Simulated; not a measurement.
**How fast states decay through Ba2ZrTe2O2**

Aim: relax a made-up compound, Ba2ZrTe2O2, and see how good a tunnel barrier it would be. It is built by putting Te for part of the O in the Ba2ZrO4 structure of space group I4/mmm, with the volume rescaled by atomic radii. The parent structure comes from the Materials Project.

Calculated with an electronic-structure code; r2SCAN DFT, plane waves, PAW files, in the first sound run; inputs show where later runs differ.

The structure was built from a prototype and need not be the compound's stable phase.

### Step 1. Set-up

Symmetry: I4/mmm, No. 139, tetragonal system. The conventional cell has a = 4.524 Å, b = 4.524 Å, c = 14.590 Å, α = 90.00°, β = 90.00°, γ = 90.00°. Nearest to Ba lie 5 Te at 2.87 to 3.20 Å and 4 O at 3.12 Å. Nearest to Zr lie 4 O at 2.26 Å and 2 Te at 2.28 Å. Te has 1 Zr at 2.28 Å and 5 Ba at 2.87 to 3.20 Å nearest. O has 2 Zr at 2.26 Å and 4 Ba at 3.12 Å nearest. It derives from Ba2ZrO4. Te for part of the O in the Ba2ZrO4 structure of space group I4/mmm. Farther neighbours and most contacts between anions are not listed.

Structure file:

```cif
data_structure
_symmetry_space_group_name_H-M 'I4/mmm'
_symmetry_Int_Tables_number 139
_cell_length_a 4.5239
_cell_length_b 4.5239
_cell_length_c 14.5899
_cell_angle_alpha 90.000
_cell_angle_beta 90.000
_cell_angle_gamma 90.000
_cell_volume 298.60
loop_
_atom_site_label
_atom_site_type_symbol
_atom_site_symmetry_multiplicity
_atom_site_Wyckoff_symbol
_atom_site_fract_x
_atom_site_fract_y
_atom_site_fract_z
_atom_site_occupancy
Ba1 Ba 4 e 0.50000 0.50000 0.14717 1
Zr1 Zr 2 a 0.00000 0.00000 0.00000 1
Te1 Te 4 e 0.50000 0.50000 0.34362 1
O1 O 4 c 0.00000 0.50000 0.00000 1
```

### Step 2. Cell and atoms at rest

The substituted atoms don't fit the parent's cell, so cell and atoms relax together. A small smearing keeps the run stable in case the gap closes on the way.

input.yaml

```yaml
crystal:
  lattice:
    - [-2.2619631995, 2.2619631995, 7.2949466839]
    - [2.2619631995, -2.2619631995, 7.2949466839]
    - [2.2619631995, 2.2619631995, -7.2949466839]
  atoms:
    - { symbol: Ba, position: [0.64716992, 0.64716992, 0.0] }
    - { symbol: Ba, position: [0.35283008, 0.35283008, 0.0] }
    - { symbol: Zr, position: [0.0, 0.0, 0.0] }
    - { symbol: Te, position: [0.84361918, 0.84361918, 0.0] }
    - { symbol: Te, position: [0.15638082, 0.15638082, 0.0] }
    - { symbol: O, position: [0.5, 0.0, 0.5] }
    - { symbol: O, position: [0.0, 0.5, 0.5] }
kpoints:
  mp_grid: { grid: [6, 6, 6] }
scf:
  occupations: { method: gaussian, width: 0.03 }
hamiltonian:
  xc: r2scan
output:
  forces: true
  stress: true
relax:
  f_tol: 0.02
  max_steps: 60
  cell: {}
```

Run with:

```bash
$ dft run input.yaml --threads 2 --pin off --max-ram 4096MiB --backend cpu --events-out ev --progress --plain --runs-dir out
```

Numbers of over 12 decimals in the logs are rounded to 6 here.

The program printed:

```text
basis.fft_grid_basis auto: the FFT boxes are laid along the combinations [[1, 0, 1], [0, 1, 1], [0, 0, 1]] of the cell's own vectors, 4.524, 4.524 and 7.966 Å long. The dense box has 36×36×60 points. Along the cell's own vectors, as sized, it would have 60×60×60, 2.78 times as many. Of the 16 symmetry operations that the crystal satisfies within crystal.symmetry.tolerance (time reversal apart; of a slab, those that k [...]
Engine: dft, aarch64-unknown-linux-gnu
Pseudopotentials: kind: paw
Pseudopotential: Ba, paw, valence charge 10, recommended cutoff 500 eV (meta_gga), Ba.paw
Pseudopotential: Zr, paw, valence charge 12, recommended cutoff 500 eV (meta_gga), Zr.paw
Pseudopotential: Te, paw, valence charge 16, recommended cutoff 500 eV (meta_gga), Te.paw
Pseudopotential: O, paw, valence charge 6, recommended cutoff 500 eV (meta_gga), O.paw
Functional definition: r2SCAN
  parameter k0 = 0.174
  parameter k1 = 0.065
  parameter a1 = 4.9479
  exchange = r2scan_x(k0 = k0, k1 = k1, a1 = a1)
  correlation = r2scan_c
Crystal: 7 atoms, lattice volume = 149.298 Å³
Basis set: ecut = 500 eV, 3823 PW (Γ), FFT grids on a1+a3, a2+a3, a3, exchange–correlation on 144×144×240 points (64 copies of the dense FFT grid, shifted against one another)
Bands: 46, of which v1, the nominal top of the filled ones, is band 38 counted from 1 (37 counted from 0)
Symmetry: 16 space group operations
Space group: I4/mmm (ITA 139), of the structure as read, at distance tolerance 5.3e-5 Å
k-points: 30 of 216
Non-local potential: Ba, projectors of the file, l = 0: 3, l = 1: 2, l = 2: 2, l = 3: 2
Non-local potential: Zr, projectors of the file, l = 0: 3, l = 1: 2, l = 2: 2, l = 3: 2
Non-local potential: Te, projectors of the file, l = 0: 2, l = 1: 2, l = 2: 2, l = 3: 2
Non-local potential: O, projectors of the file, l = 0: 2, l = 1: 2, l = 2: 1
PAW form: soft (Blöchl's): semilocal exchange-correlation on the pseudo side does not see the compensation charge
PAW frozen core: Ba, regenerated for the run's functional (the file was generated under x = pbe(κ = 0.804, μ = 0.219515), c = pbe(β = 0.066725))
PAW frozen core: Zr, regenerated for the run's functional (the file was generated under x = pbe(κ = 0.804, μ = 0.219515), c = pbe(β = 0.066725))
PAW frozen core: Te, regenerated for the run's functional (the file was generated under x = pbe(κ = 0.804, μ = 0.219515), c = pbe(β = 0.066725))
PAW frozen core: O, regenerated for the run's functional (the file was generated under x = pbe(κ = 0.804, μ = 0.219515), c = pbe(β = 0.066725))
PAW one-centre angular grid: Ba, 302 points (default); XC on 160 Gauss nodes
PAW one-centre angular grid: Zr, 590 points (default); XC on 160 Gauss nodes
PAW one-centre angular grid: Te, 590 points (default); XC on 160 Gauss nodes
PAW one-centre angular grid: O, 302 points (default); XC on 160 Gauss nodes
Initial density: superposition of atomic densities (neutral atoms: chi_scale 0, normalization atom), corrected by the library's trained network
Initial wavefunctions: pseudopotential atomic-orbital guess
Functional: x = r2scan, c = r2scan; τ floored in thin density (d = 2e-4 eV/Å³)
SCF iter   1: F=—  HF=-31254.394928 eV  |F-HF|=—  |Δ(HF+E_count)|=         —  Δρ=9.50e-3  dr2=2.46e-1  dr2_τ=1.50e-1  ethr=1.77e-3  ⟨swp⟩=8.8  Hψ=6733  notcnv=0  defer=1
preconditioner: auto → Resta (q_TF=auto, 2.438 Å⁻¹)  ε∞=4.1  [insulator: Δε(μ)=0.505 eV  Ē_g=11.372 eV  σ=0.030 eV  W_gap=1.00  n_scr=32 (ndim 8)  ℏωp=20.2 eV  f_vac=0.000  D(μ)=0.00/eV (n_scr^D=0)  ε∞_Penn≈4.1]
SCF iter   2: F=—  HF=-31254.656375 eV  |F-HF|=—  |Δ(HF+E_count)|=   2.61e-1  Δρ=4.86e-3  dr2=2.78e-2  dr2_τ=7.35e-3  ethr=3.24e-4  ⟨swp⟩=3.1  Hψ=2705  notcnv=0  defer=97
SCF iter   3: F=—  HF=-31254.655285 eV  |F-HF|=—  |Δ(HF+E_count)|=   1.09e-3  Δρ=2.14e-3  dr2=7.25e-3  dr2_τ=7.87e-4  ethr=3.65e-5  ⟨swp⟩=2.9  Hψ=2231  notcnv=0  defer=67
automatic band count: iteration 3 solves 45 bands in place of 46: the levels show a gap, and the empty bands left out lie too high to hold charge; the band table lists the bands solved (type scf.n_extra_bands for more)
SCF iter   4: F=—  HF=-31254.654841 eV  |F-HF|=—  |Δ(HF+E_count)|=   4.44e-4  Δρ=9.11e-4  dr2=7.92e-4  dr2_τ=1.40e-4  ethr=9.54e-6  ⟨swp⟩=2.0  Hψ=2085  notcnv=0  defer=67
SCF iter   5: F=—  HF=-31254.654972 eV  |F-HF|=—  |Δ(HF+E_count)|=   1.31e-4  Δρ=1.91e-4  dr2=3.88e-5  dr2_τ=3.09e-6  ethr=1.04e-6  ⟨swp⟩=2.0  Hψ=1909  notcnv=0  defer=67
SCF iter   6: F=—  HF=-31254.655105 eV  |F-HF|=—  |Δ(HF+E_count)|=   1.33e-4  Δρ=3.40e-5  dr2=1.23e-6  dr2_τ=1.47e-7  ethr=5.11e-8  ⟨swp⟩=2.0  Hψ=2407  notcnv=0  defer=67
SCF iter   7: F=-31254.655106 eV  HF=-31254.655106 eV  |F-HF|=1.92e-8  |Δ(HF+E_count)|=   3.93e-7  Δρ=5.66e-6  dr2=3.63e-8  dr2_τ=3.60e-9  ethr=1.32e-10  ⟨swp⟩=4.0  Hψ=6368  notcnv=0
SCF 1 converged in 7 iterations: F = -31254.655106 eV  dr2 = 3.63e-8
  greatest PAW one-centre occupation: 0.998 electrons in one spin orbital (limit 2), on the Te atom at site 4 (counted from 0), in its partial waves of l = 2
relax step   1: F+E_penalty+E_count = -31254.65510559 eV  Δ(F+E_penalty+E_count) = +0.000e0 eV  max|allowed force component| = 9.779e0 eV/Å  Δτ_max = 0.0000 Å  P = +31.201 GPa  Ω = 149.298 Å³  (7 SCF iters, dr2 threshold 1.00e-7 eV, accepted)
Crystal: 7 atoms, lattice volume = 157.929 Å³
Basis set: ecut = 500 eV, 4007 PW (Γ), FFT grids on a1+a3, a2+a3, a3, exchange–correlation on 144×144×240 points (64 copies of the dense FFT grid, shifted against one another)
Initial density: handed on by an earlier stage of this run
Initial wavefunctions: those handed on with the density
iter 1 solved again at ethr=7.91e-4 eV; its pass at ethr=3.10e-3 eV (dr2=6.01e-1 eV) is discarded
SCF iter   1: F=—  HF=-31259.461089 eV  |F-HF|=—  |Δ(HF+E_count)|=         —  Δρ=1.49e-2  dr2=6.01e-1  dr2_τ=7.40e-1  ethr=7.91e-4  ⟨swp⟩=1.1  Hψ=7597  notcnv=0
automatic band count: iteration 1 solves 43 bands in place of 46: the levels show a gap, and the empty bands left out lie too high to hold charge; the band table lists the bands solved (type scf.n_extra_bands for more)
preconditioner: auto → Resta (q_TF=auto, 2.415 Å⁻¹)  ε∞=4.4  [insulator: Δε(μ)=1.223 eV  Ē_g=10.661 eV  σ=0.030 eV  W_gap=1.00  n_scr=32 (ndim 8)  ℏωp=19.6 eV  f_vac=0.000  D(μ)=0.00/eV (n_scr^D=0)  ε∞_Penn≈4.4]
SCF iter   2: F=—  HF=-31260.032163 eV  |F-HF|=—  |Δ(HF+E_count)|=   5.71e-1  Δρ=8.20e-3  dr2=1.04e-1  dr2_τ=1.79e-2  ethr=7.90e-4  ⟨swp⟩=3.5  Hψ=2298  notcnv=0  defer=1
[...]
SCF iter   4: F=—  HF=-31261.935446 eV  |F-HF|=—  |Δ(HF+E_count)|=   2.29e-3  Δρ=1.30e-3  dr2=2.98e-3  dr2_τ=4.92e-4  ethr=2.43e-5  ⟨swp⟩=2.9  Hψ=2570  notcnv=0  defer=48
SCF iter   5: F=—  HF=-31261.935211 eV  |F-HF|=—  |Δ(HF+E_count)|=   2.35e-4  Δρ=3.73e-4  dr2=1.92e-4  dr2_τ=1.69e-5  ethr=3.93e-6  ⟨swp⟩=2.0  Hψ=1978  notcnv=0  defer=48
SCF iter   6: F=—  HF=-31261.935383 eV  |F-HF|=—  |Δ(HF+E_count)|=   1.72e-4  Δρ=7.91e-5  dr2=8.21e-6  dr2_τ=4.40e-7  ethr=2.52e-7  ⟨swp⟩=2.2  Hψ=2100  notcnv=0  defer=48
SCF iter   7: F=-31261.935387 eV  HF=-31261.935387 eV  |F-HF|=9.32e-8  |Δ(HF+E_count)|=   4.77e-6  Δρ=1.36e-5  dr2=3.36e-7  dr2_τ=1.44e-8  ethr=9.21e-10  ⟨swp⟩=4.2  Hψ=7232  notcnv=0
SCF 3 converged in 7 iterations: F = -31261.935387 eV  dr2 = 3.36e-7
relax step   3: F+E_penalty+E_count = -31261.93538723 eV  Δ(F+E_penalty+E_count) = -1.926e0 eV  max|allowed force component| = 1.682e0 eV/Å  Δτ_max = 0.1947 Å  P = +6.334 GPa  Ω = 162.883 Å³  energy of the carried Pulay correction = -2.821e-3 eV  (7 SCF iters, dr2 threshold 7.00e-7 eV, accepted)
[... from here on, the SCF cycles and remarks between the steps are left out ...]
relax step   4: F+E_penalty+E_count = -31262.66344190 eV  Δ(F+E_penalty+E_count) = -7.281e-1 eV  max|allowed force component| = 2.763e-1 eV/Å  Δτ_max = 0.1431 Å  P = +2.219 GPa  Ω = 166.810 Å³  energy of the carried Pulay correction = -3.592e-3 eV  (7 SCF iters, dr2 threshold 7.00e-7 eV, accepted)
relax step   5: F+E_penalty+E_count = -31262.84391305 eV  Δ(F+E_penalty+E_count) = -1.805e-1 eV  max|allowed force component| = 1.468e-1 eV/Å  Δτ_max = 0.0238 Å  P = -0.001 GPa  Ω = 172.407 Å³  energy of the carried Pulay correction = -4.658e-3 eV  (7 SCF iters, dr2 threshold 7.00e-7 eV, accepted)
relax step   6: F+E_penalty+E_count = -31262.89691268 eV  Δ(F+E_penalty+E_count) = -5.300e-2 eV  max|allowed force component| = 4.841e-2 eV/Å  Δτ_max = 0.0284 Å  P = +0.474 GPa  Ω = 172.422 Å³  energy of the carried Pulay correction = -4.661e-3 eV  (6 SCF iters, dr2 threshold 7.00e-7 eV, accepted)
relax step   7: F+E_penalty+E_count = -31262.90246928 eV  Δ(F+E_penalty+E_count) = -5.557e-3 eV  max|allowed force component| = 5.282e-2 eV/Å  Δτ_max = 0.0144 Å  P = +0.083 GPa  Ω = 174.063 Å³  energy of the carried Pulay correction = -4.966e-3 eV  (7 SCF iters, dr2 threshold 7.00e-7 eV, accepted)
relax step   8: F+E_penalty+E_count = -31262.90358235 eV  Δ(F+E_penalty+E_count) = -1.113e-3 eV  max|allowed force component| = 7.063e-3 eV/Å  Δτ_max = 0.0129 Å  P = -0.022 GPa  Ω = 174.770 Å³  energy of the carried Pulay correction = -5.097e-3 eV  (7 SCF iters, dr2 threshold 1.74e-7 eV, accepted)
relax step   9: F+E_penalty+E_count = -31262.92556080 eV  Δ(F+E_penalty+E_count) = -2.198e-2 eV  max|allowed force component| = 8.204e-3 eV/Å  Δτ_max = 0.0000 Å  P = +0.139 GPa  Ω = 174.770 Å³  stress off target by 3.73e-1 GPa  SCF on the basis re-selected at this cell (its energy is not comparable with the rows above)  (8 SCF iters)
relax step  10: F+E_penalty+E_count = -31262.92685353 eV  Δ(F+E_penalty+E_count) = -1.293e-3 eV  max|allowed force component| = 3.014e-3 eV/Å  Δτ_max = 0.0093 Å  P = +0.017 GPa  Ω = 175.669 Å³  energy of the carried Pulay correction = -1.573e-4 eV  (6 SCF iters, dr2 threshold 3.48e-7 eV, accepted)
iter 1 solved again at ethr=1.84e-7 eV; its pass at ethr=3.10e-3 eV (dr2=1.40e-4 eV) is discarded
SCF iter   1: F=—  HF=-31262.926853 eV  |F-HF|=—  |Δ(HF+E_count)|=         —  Δρ=2.57e-5  dr2=1.40e-7  dr2_τ=1.60e-7  ethr=1.84e-7  ⟨swp⟩=3.7  Hψ=10384  notcnv=0
preconditioner: auto → Resta (q_TF=auto, 2.373 Å⁻¹)  ε∞=4.2  [insulator: Δε(μ)=0.893 eV  Ē_g=9.879 eV  σ=0.030 eV  W_gap=1.00  n_scr=42 (ndim 8)  ℏωp=17.7 eV  f_vac=0.002  D(μ)=0.00/eV (n_scr^D=0)  ε∞_Penn≈4.2]
SCF iter   2: F=—  HF=-31262.926992 eV  |F-HF|=—  |Δ(HF+E_count)|=   1.39e-4  Δρ=1.33e-5  dr2=4.27e-8  dr2_τ=8.52e-8  ethr=1.84e-10  ⟨swp⟩=2.9  Hψ=3084  notcnv=0
SCF iter   3: F=—  HF=-31262.926993 eV  |F-HF|=—  |Δ(HF+E_count)|=   1.84e-6  Δρ=2.16e-6  dr2=9.77e-9  dr2_τ=1.13e-9  ethr=5.62e-11  ⟨swp⟩=2.0  Hψ=2130  notcnv=0
SCF iter   4: F=—  HF=-31262.926993 eV  |F-HF|=—  |Δ(HF+E_count)|=   5.25e-9  Δρ=1.05e-6  dr2=1.35e-9  dr2_τ=4.03e-10  ethr=1.28e-11  ⟨swp⟩=2.0  Hψ=2017  notcnv=0
SCF iter   5: F=—  HF=-31262.926993 eV  |F-HF|=—  |Δ(HF+E_count)|=   5.43e-9  Δρ=4.25e-7  dr2=2.36e-10  dr2_τ=6.40e-11  ethr=1.77e-12  ⟨swp⟩=2.0  Hψ=2040  notcnv=0
SCF iter   6: F=-31262.926993 eV  HF=-31262.926993 eV  |F-HF|=5.09e-11  |Δ(HF+E_count)|=   1.02e-9  Δρ=1.20e-7  dr2=1.84e-11  dr2_τ=4.50e-12  ethr=1.00e-12  ⟨swp⟩=5.0  Hψ=5156  notcnv=0
SCF 11 converged in 6 iterations: F = -31262.926993 eV  dr2 = 1.84e-11
relax step  11: F+E_penalty+E_count = -31262.92699343 eV  Δ(F+E_penalty+E_count) = -1.399e-4 eV  max|allowed force component| = 2.964e-3 eV/Å  Δτ_max = 0.0000 Å  P = +0.016 GPa  Ω = 175.669 Å³  stress off target by 4.73e-2 GPa  SCF on the basis re-selected at this cell (its energy is not comparable with the rows above)  (6 SCF iters)
basis re-selected at this cell: Δ(F+E_penalty+E_count) = -1.399e-4 eV, ΔP = -0.001 GPa vs the last step (what re-selecting the basis moved, of the pressure what is left beyond the Pulay correction that the steps carried, after the strain that the cell walked since its last selection, with what the two solves' SCF thresholds leave and, on support functions, any second-order correction that the steps lacked; it is no m [...]
SCF converged after 6 iterations
Free energy (F): -31262.926993 eV
Harris-Foulkes:  -31262.926993 eV  (|F-HF|=5.09e-11)
Internal energy: -31262.926993 eV  (E = F + TS)
E sigma→0 (E₀):  -31262.926993 eV
Fermi energy:    9.955714 eV
--- Per-component energies (eV) ---
  E_band       = -723.286817
  E_kinetic    = 1383.635295
  E_local      = -4778.004740  (includes V_loc(G=0)·N_el)
  E_nonlocal   = -337.072036
  E_hartree    = 2454.299529
  E_xc         = -852.334429
  E_vxc        = -947.116231  (∫ρ·V_xc dr)
  E_paw        = -23165.769363  (= ΣΔE_a)
  E_vpaw       = -1007.146976  (= ΣTr[D̂ρ^β])
  E_aug_tail   = 0.001901  (compensation charges beyond the density's cutoff)
  E_vtau       = 53.816705  (kinetic-family band-sum trace: ∫τ·v_τ [+ j·A + Jᵃ·Aᵃ] dr)
  E_ewald      = -5968.165070
  E_core_change = 0.481919  (= ΣΔE_core)
  E_smearing   = -0.000000  (= −TS)
  E_closure    = 0.000000  (closes the sum)
  Σ components = -31262.926993   (vs F -31262.926993, Δ=0.00e0)
--- Forces (eV/Å), atoms counted from 1 ---
  atom   1  Ba     0.00000000    -0.00000000     0.00000318
  atom   2  Ba     0.00000000     0.00000000    -0.00000318
  atom   3  Zr    -0.00000000     0.00000000    -0.00000000
  atom   4  Te     0.00000000     0.00000000     0.00296375
  atom   5  Te     0.00000000     0.00000000    -0.00296375
  atom   6  O      0.00000000     0.00000000    -0.00000000
  atom   7  O      0.00000000     0.00000000     0.00000000
  max |Σ_I F_I| component: 9.55e-19 eV/Å
--- Stress (GPa, compression-positive) ---
        0.000491       0.000000       0.000000
        0.000000       0.000491       0.000000
        0.000000       0.000000       0.047333
  P = ⅓ Tr σ = 0.0161 GPa (0.161 kbar)
--- Relaxed structure (9 steps of the walk, 9 accepted, 2 SCFs on fresh bases) ---
  F+E_penalty+E_count = -31262.92699343 eV   max|allowed force component| = 2.964e-3 eV/Å   (the final SCF, on the basis selected at the relaxed cell)
  cell:  # Å, volume = 175.6687 Å³
    - [-2.242483, 2.242483, 8.733255]
    - [2.242483, -2.242483, 8.733255]
    - [2.242483, 2.242483, -8.733255]
  atoms:
    - { symbol: Ba, position: [0.612812, 0.612812, 0] }
    - { symbol: Ba, position: [0.387188, 0.387188, 0] }
    - { symbol: Zr, position: [4.076536542297577e-19, 4.076536542297577e-19, 0] }
    - { symbol: Te, position: [0.830169, 0.830169, 0] }
    - { symbol: Te, position: [0.169831, 0.169831, 0] }
    - { symbol: O, position: [0.5, 4.0765365422975857e-19, 0.5] }
    - { symbol: O, position: [4.07653654229759e-19, 0.5, 0.5] }
```

The job ended after 1.9 min (2 threads of Arm Neoverse V2, shared host; peak memory 0.99 GiB; 3.8 min of CPU time).

Relaxation path:

```tsv
step	energy less that of the first step (eV)	largest force component (eV/Å)	pressure (GPa)	volume (Å³)
1	0.0000	9.7787	31.20	149.30
2	-5.3546	3.4101	13.45	157.93
3	-7.2803	1.6819	6.33	162.88
4	-8.0083	0.2763	2.22	166.81
5	-8.1888	0.1468	0.00	172.41
6	-8.2418	0.0484	0.47	172.42
7	-8.2474	0.0528	0.08	174.06
8	-8.2485	0.0071	-0.02	174.77
9*	-8.2705	0.0082	0.14	174.77
10	-8.2717	0.0030	0.02	175.67
11*	-8.2719	0.0030	0.02	175.67
```

Relaxation steps marked * repeat the geometry before them on a plane-wave basis chosen anew for their cell, so energy and pressure can jump there.

The run keeps the 16 symmetry operations that it works with, so distortions that break them were not tested.

```tsv
cell as run	before	after	change
a (Å)	7.966	9.291	+16.6 %
b (Å)	7.966	9.291	+16.6 %
c (Å)	7.966	9.291	+16.6 %
α (°)	147.01	152.07	+3.4 %
β (°)	147.01	152.07	+3.4 %
γ (°)	47.36	39.92	-15.7 %
volume (Å³/atom)	21.33	25.10	+17.7 %
```

The atoms that moved most (Å, as changes of fractional coordinates times the final cell):

```tsv
atom	dx	dy	dz	length
Ba1	0.000	0.000	-0.600	0.600
Ba2	0.000	0.000	0.600	0.600
Te4	0.000	0.000	-0.235	0.235
Te5	0.000	0.000	0.235	0.235
```

Numbers from this step:

- free energy: -31262.9270 eV
- Fermi energy: 9.956 eV
- pressure: 0.01610 GPa

The largest force component on a free atom ends at 0.0030 eV/Å.

### Step 3. The bulk crystal and its band edges

The energy window and the wavevectors of the next steps follow from the band edges, so these are searched first, off the mesh as well.

input.yaml

```yaml
crystal:
  lattice:
    - [-2.2424829199, 2.2424829199, 8.7332551623]
    - [2.2424829199, -2.2424829199, 8.7332551623]
    - [2.2424829199, 2.2424829199, -8.7332551623]
  atoms:
    - { symbol: Ba, position: [0.6128119556, 0.6128119556, 0.0] }
    - { symbol: Ba, position: [0.3871880444, 0.3871880444, 0.0] }
    - { symbol: Zr, position: [0.0, 0.0, 0.0] }
    - { symbol: Te, position: [0.8301693265, 0.8301693265, 0.0] }
    - { symbol: Te, position: [0.1698306735, 0.1698306735, 0.0] }
    - { symbol: O, position: [0.5, 0.0, 0.5] }
    - { symbol: O, position: [0.0, 0.5, 0.5] }
kpoints:
  mp_grid: { grid: [8, 8, 8] }
  band_path: { path: [VBM, CBM], npoints: 30 }
scf:
  occupations: { method: fixed }
hamiltonian:
  xc: r2scan
output:
  eigenvalues: true
  write_potential: true
  write_density: true
  volumetric_format: npy
```

The program printed:

```text
[...]
Crystal: 7 atoms, lattice volume = 175.669 Å³
Basis set: ecut = 500 eV, 4475 PW (Γ), FFT grids on a1−a2, a2, a1+a3, exchange–correlation on 192×288×144 points (64 copies of the dense FFT grid, shifted against one another)
Bands: 46, of which v1, the nominal top of the filled ones, is band 38 counted from 1 (37 counted from 0)
Symmetry: 16 space group operations
[...]
k-points: 59 of 512
[...]
SCF iter   1: F=—  HF=-31262.817728 eV  |F-HF|=—  |Δ(HF+E_count)|=         —  Δρ=9.55e-3  dr2=4.73e-1  dr2_τ=1.14e-1  ethr=1.77e-3  ⟨swp⟩=5.0  Hψ=9252  notcnv=0  defer=322
[...]
SCF iter   8: F=-31262.927348 eV  HF=-31262.927348 eV  |F-HF|=5.32e-9  |Δ(HF+E_count)|=   1.21e-7  Δρ=2.34e-6  dr2=1.19e-8  dr2_τ=4.92e-10  ethr=1.32e-10  ⟨swp⟩=13.1  Hψ=12692  notcnv=0
SCF 1 converged in 8 iterations: F = -31262.927348 eV  dr2 = 1.19e-8
[...]
NSCF: frozen V_eff on 30 k-points
[...]
SCF converged after 8 iterations
Free energy (F): -31262.927348 eV
[...]
Internal energy: -31262.927348 eV  (E = F + TS)
E sigma→0 (E₀):  -31262.927348 eV
Fermi energy:    9.509203 eV
[...]
--- Band table (eV; the first three rows and the last of 59) ---
  k-point 0: bands = [... 34 lower, 8.5118, 9.1330, 9.5092, 9.5092, 10.4029, 10.5890, 10.5890, 12.0058, ... 4 higher]
  k-point 1: bands = [... 34 lower, 8.3339, 8.6907, 8.9465, 9.2669, 10.6759, 10.9031, 10.9531, 12.3739, ... 4 higher]
  k-point 2: bands = [... 34 lower, 7.9356, 8.0367, 8.4936, 8.9491, 11.1761, 11.5986, 11.7910, 12.5419, ... 4 higher]
  k-point 58: bands = [... 34 lower, 8.7791, 8.7791, 9.0184, 9.0184, 10.4043, 10.9843, 10.9843, 11.6916, ... 4 higher]
```

Wall time 42 s (2 threads); peak memory 1.2 GiB; 83 s of CPU time.

Numbers from this step:

| Item | Value |
| --- | --- |
| free energy | -31262.9273 eV |
| Fermi energy | 9.509 eV |
| gap on the k-mesh | 0.8937 eV |
| gap on path | 0.8937 eV, by band count; negative where bands overlap |
| direct gap on path | 0.8937 eV |
| edge places on path | 0, 0 1/A along the path |

Levels at VBM (eV): -3.97, -3.97, -3.64, -3.47, -3.39, -3.01, -3.01, -1.00, -1.00, -0.38, 0.00, 0.00, 0.89, 1.08, 1.08, 2.50, 2.84, 2.84, 3.85, 4.24.

The searched edges give 0.894 eV, as on the mesh.

(Part 1 of 3 ends here.)

[Logs are printed without paths, hosts, clocks, repeated set-up lines and the standing remarks that a program may print on its own settings, such as how far it seeks lower states.]

[Hosts, paths, dates, database ids (printed as entryN), source tags and the programs' standing remarks are cut or masked in the printed files.]
